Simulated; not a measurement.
# WSSe/WSSe (bilayer of trigonal-prismatic sheets): the gap up the ladder of methods, part 2 of 2

Wanted: a ladder of band gaps for WSSe/WSSe (bilayer of trigonal-prismatic sheets), from density functionals to G0W0.

Density functionals, hybrids and G0W0, plane waves, PAW. Known limits of the many-body steps: finite bands, screening cutoff and k mesh; no spin-orbit coupling in G0W0.

So far. Step 2 (PBE on the 9×9×1 mesh): Over mesh and path the gap is 1.024 eV, from k = Γ to k = (0.167, 0.167, 0.000). The least direct gap found is 1.718 eV, at k = (0.333, 0.333, 0.000). On the 9×9×1 mesh alone the same run gives 1.107 eV, so that mesh misses an edge of PBE: 1.107 − 1.024 = +0.083 eV. The program's warnings for this run: xc potential rough in thin density. Step 3 (PBE+SOC on the 9×9×1 mesh): Over mesh and listed points the gap is 0.911 eV, from k = Γ to k = (0.167, 0.167, 0.000).

### Step 4. HSE06 on the 6×6×1 mesh

HSE06 mixes in a quarter of exact exchange at short range.

This step: DFT, HSE06, plane waves, PAW; PAW set soft_1.

Contents of input.yaml:

```yaml
crystal:
  lattice:
    - [3.2206150645, 0.0, 0.0]
    - [-1.6103075322, 2.7891344616, 0.0]
    - [0.0, 0.0, 42.0]
  atoms:
    - { symbol: W, position: [0.3333333333, 0.6666666667, 0.4291221731] }
    - { symbol: S, position: [0.6666666667, 0.3333333333, 0.465782049] }
    - { symbol: Se, position: [0.6666666667, 0.3333333333, 0.3882257129] }
    - { symbol: W, position: [0.0, 0.0, 0.5708609256] }
    - { symbol: S, position: [0.3333333333, 0.6666666667, 0.534226794] }
    - { symbol: Se, position: [0.3333333333, 0.6666666667, 0.6117742871] }
  periodic: [true, true, false]
kpoints:
  mp_grid: { grid: [6, 6, 1] }
  band_path:
    path:
      - [0.0, 0.0, 0.0]
      - [0.5, 0.0, 0.0]
      - [0.3333333333, 0.3333333333, 0.0]
      - [0.1666666667, 0.1666666667, 0.0]
    npoints: 1
hamiltonian:
  xc: hse06
  pseudopotentials: { kind: paw, paw: { folder: soft_1 } }
scf:
  occupations: { method: fixed }
  n_extra_bands: 6
output:
  eigenvalues: true
  write_density: true
  write_potential: true
  elf: true
  volumetric_format: npy
```

Command:

```sh
dft run input.yaml --threads 4 --pin off --max-ram 17510MiB --backend cpu --events-out ev --progress --plain --runs-dir out
```

Numbers of over 12 decimals in the logs are rounded to 6 here.

What it wrote:

```text
[...]
davidson cushion auto → on  (no smearing: the cushion is to keep the highest requested band from converging to the state above it; pin scf.eigensolver.cushion to override)
Crystal: 6 atoms, lattice volume = 377.275 Å³
Basis set: ecut = 420 eV, 7485 PW (Γ)
Bands: 42, of which v1, the nominal top of the filled ones, is band 36 counted from 1 (35 counted from 0)
Symmetry: 6 space group operations
[...]
k-points: 7 of 36 (time reversal used)
[...]
k-point 0: bands = [... 32 lower, -6.7664, -6.7664, -5.9437, -4.7790, -1.8549, -1.8549, -1.6889, -1.6889, ... 2 higher]
  k-point 1: bands = [... 32 lower, -7.2037, -7.0070, -6.0916, -5.6004, -2.7011, -2.4760, -2.1186, -1.9525, ... 2 higher]
  k-point 2: bands = [... 32 lower, -6.9672, -6.8644, -6.8620, -6.6631, -2.6408, -2.3654, -2.3648, -2.2267, ... 2 higher]
  k-point 6: bands = [... 32 lower, -8.2758, -8.1129, -5.4666, -5.3696, -3.1595, -3.0754, -1.7353, -1.6563, ... 2 higher]
  the weakly bound empty levels are not read free of the cell's end (exact_exchange)
[key lines of the parts left out:]
Free energy (F): -33524.031467 eV
Fermi energy:    -4.778957 eV
```

Run time: 2.3 min. Hardware: 4 threads of Arm Neoverse V1, shared host; peak memory 5.9 GiB.

This step gave:

```yaml
gap: 1.560 eV
valence_top_at: Γ
conduction_bottom_at: k = (0.167, 0.167, 0.000)
least_direct_gap: 2.210 eV
ionisation_potential_top_face: 4.824 eV
electron_affinity_top_face: 3.264 eV
exact_exchange_fraction: 0.25
```

Over mesh and listed points the gap is 1.560 eV, from k = Γ to k = (0.167, 0.167, 0.000). The least direct gap found is 2.210 eV, at k = (0.333, 0.333, 0.000). HSE06 against PBE: 1.560 − 1.024 = +0.536 eV. The runs also differ in mesh (9×9×1 and 6×6×1), so how much of this comes from the functional alone is not known. The program's warnings for this run: xc potential rough in thin density.

### Step 5. G0W0@PBE, 6×6×1 mesh, 556 empty bands, screening to 75 eV, PAW set soft_1 files

G0W0 replaces the xc potential by a self-energy built once from the orbitals of the start. Levels are corrected in the window of bands that the input names, at points of the mesh.

This step: G0W0 on PBE, plane waves, PAW; PAW set soft_1.

Changes to input.yaml since step 4:

```diff
@@ -15,11 +15,4 @@
   mp_grid: { grid: [6, 6, 1] }
-  band_path:
-    path:
-      - [0.0, 0.0, 0.0]
-      - [0.5, 0.0, 0.0]
-      - [0.3333333333, 0.3333333333, 0.0]
-      - [0.1666666667, 0.1666666667, 0.0]
-    npoints: 1
 hamiltonian:
-  xc: hse06
+  xc: pbe
   pseudopotentials: { kind: paw, paw: { folder: soft_1 } }
@@ -27,8 +20,8 @@
   occupations: { method: fixed }
-  n_extra_bands: 6
-output:
-  eigenvalues: true
-  write_density: true
-  write_potential: true
-  elf: true
-  volumetric_format: npy
+  convergence: { dr2_threshold: 1.0e-10 }
+gw:
+  n_empty_bands: 556
+  ecut_chi: 75.0
+  qp_bands: [v2, c2]
+  qp_kpoints: band_edges
+  screening: { model: contour_deformation }
```

What it wrote:

```text
[...]
Crystal: 6 atoms, lattice volume = 377.275 Å³
Basis set: ecut = 420 eV, 7485 PW (Γ)
Bands: 44, of which v1, the nominal top of the filled ones, is band 36 counted from 1 (35 counted from 0)
Symmetry: 6 space group operations
[...]
k-points: 7 of 36 (time reversal used)
[...]
1    38     -2.7054   -13.2466    -3.6669   -17.3872  0.7477    -2.2259    -2.2317  root
[...]
6    35     -5.0767   -18.6268     0.6012   -17.9090  0.7423    -5.1936    -5.1933  root
     6    36     -4.9797   -18.6628     0.5994   -17.9511  0.7423    -5.0922    -5.0920  root
     6    37     -3.2627   -15.6392    -3.6472   -19.7969  0.7395    -2.7462    -2.7522  root
     6    38     -3.1771   -15.6251    -3.6429   -19.7789  0.7396    -2.6603    -2.6662  root
[key lines of the parts left out:]
SCF converged after 17 iterations
Free energy (F): -33518.154008 eV
Fermi energy:    -4.398136 eV
```

Wall time 11 min (4 threads); peak memory 7 GiB.

This step gave:

| Item | Value |
| --- | --- |
| bands summed | 592 |
| plane waves in the screening matrix | 539 |
| G0W0 gap over the corrected points | 1.498 eV |
| k of the valence top | 0, 0, 0 |
| k of the conduction bottom | 0.1667, 0.1667, 0 |
| starting gap on the mesh | 1.026 eV |
| Z at the valence top | 0.7432 |
| Z at the conduction bottom | 0.7504 |
| least direct G0W0 gap over the corrected points | 2.340 eV |

Over 5 of 7 irreducible mesh points the G0W0 gap is 1.498 eV, from k = Γ to k = (0.167, 0.167, 0.000). The PBE gap of this run on the mesh is 1.026 eV. The two states that bound the G0W0 gap lie that far apart at the start, so the correction of the gap is 1.498 − 1.026 = +0.472 eV.

### Step 6. The ladder

Each gap is the least one over the points named; times are wall times on shared hosts, not benchmarks. A G0W0 time includes the run's own self-consistent start. Runs with listed points see these and the mesh alone, so an edge that moves elsewhere is missed. Rows marked * are further runs, not shown as steps, whose inputs differ from the G0W0 step on the same start in the columns given; solver thresholds can differ too.

```csv
level,mesh,"files, cutoff","bands summed, screening",points,gap (eV),valence top,conduction bottom,least direct gap (eV),time
PBE,9×9×1,"soft_1 PAW, 420 eV",-,mesh and path,1.024,Γ,"(0.167, 0.167, 0.000)",1.718,15 s
PBE+SOC,9×9×1,"soft_1 PAW, 420 eV",-,mesh and listed points,0.911,Γ,"(0.167, 0.167, 0.000)",1.447,66 s
HSE06,6×6×1,"soft_1 PAW, 420 eV",-,mesh and listed points,1.560,Γ,"(0.167, 0.167, 0.000)",2.210,2.3 min
G0W0@PBE*,6×6×1,"soft_1 PAW, 420 eV","260, 41 eV",5 of 7 irreducible mesh points,1.435,Γ,"(0.167, 0.167, 0.000)",2.366,1.9 min
G0W0@PBE,6×6×1,"soft_1 PAW, 420 eV","592, 75 eV",5 of 7 irreducible mesh points,1.498,Γ,"(0.167, 0.167, 0.000)",2.340,11 min
```

### Step 7. Outcome

```
PBE, over mesh and path                                          : 1.024 eV
PBE+SOC, over mesh and listed points                             : 0.911 eV
HSE06, over mesh and listed points                               : 1.560 eV
G0W0@PBE (592 bands, 6×6×1), over 5 of 7 irreducible mesh points : 1.498 eV
known limits                                                     : finite bands, screening cutoff and k mesh; no spin-orbit coupling in G0W0
```

What this shows: The rows run from 0.911 eV (PBE+SOC) to 1.560 eV (HSE06). They differ in mesh, bands and screening cutoff of G0W0 and the points over which the gap was sought as well as in level, so only pairs that share these are like for like. PBE+SOC against PBE: 0.911 − 1.024 = −0.113 eV, with the same mesh, set of files (read in its fully relativistic form for the spin-orbit run) and cutoff, and both edges at the same k points. The spin-orbit run sees mesh and listed points alone, so its gap is an upper bound: the coupling can move an edge off these points, the more so as this crystal has no centre of inversion, and the change over the zone, its sign included where it is small, is not known. G0W0@PBE (592 bands, 6×6×1) moves the gap of its own start on the mesh by 1.498 − 1.026 = +0.472 eV, between the same two levels. Both edges that PBE shows over mesh and path lie at k points where levels were corrected. Levels at other points were not corrected, so a lower G0W0 gap elsewhere in the zone is not ruled out. What spin-orbit coupling does to the G0W0 levels was not computed, so no sum with the G0W0 gap is formed. For G0W0@PBE: from 260 bands and 41 eV to 592 bands and 75 eV the gap moves by 1.498 − 1.435 = +0.063 eV; bands and screening cutoff rise together, so their parts are not told apart. Two runs can't test a law of convergence, so the limit is not known. The G0W0 runs are scalar-relativistic. No pair of G0W0 runs that differ in the mesh alone is shown (6×6×1 is a supercell whose nearest images lie 19 Å apart), so the error from the mesh is not known here. G0W0 is shown with one set of atomic data (soft_1 PAW), so the error from the files is not known here.

[Paths, hosts, dates, memory and timing lines, banners, echoed tables and standing remarks are left out of the program output.]

[Logs are printed without paths, hosts, clocks, repeated set-up lines and the standing remarks that a program may print on its own settings, such as how far it seeks lower states.]

[Runs of the session that timed out or met a known fault of the program may be left out.]

[Cells called generated may have been cut or substituted from an entry of the Crystallography Open Database or the Materials Project.]

[Hosts, paths, dates, database ids (printed as entryN), source tags and the programs' standing remarks are cut or masked in the printed files.]
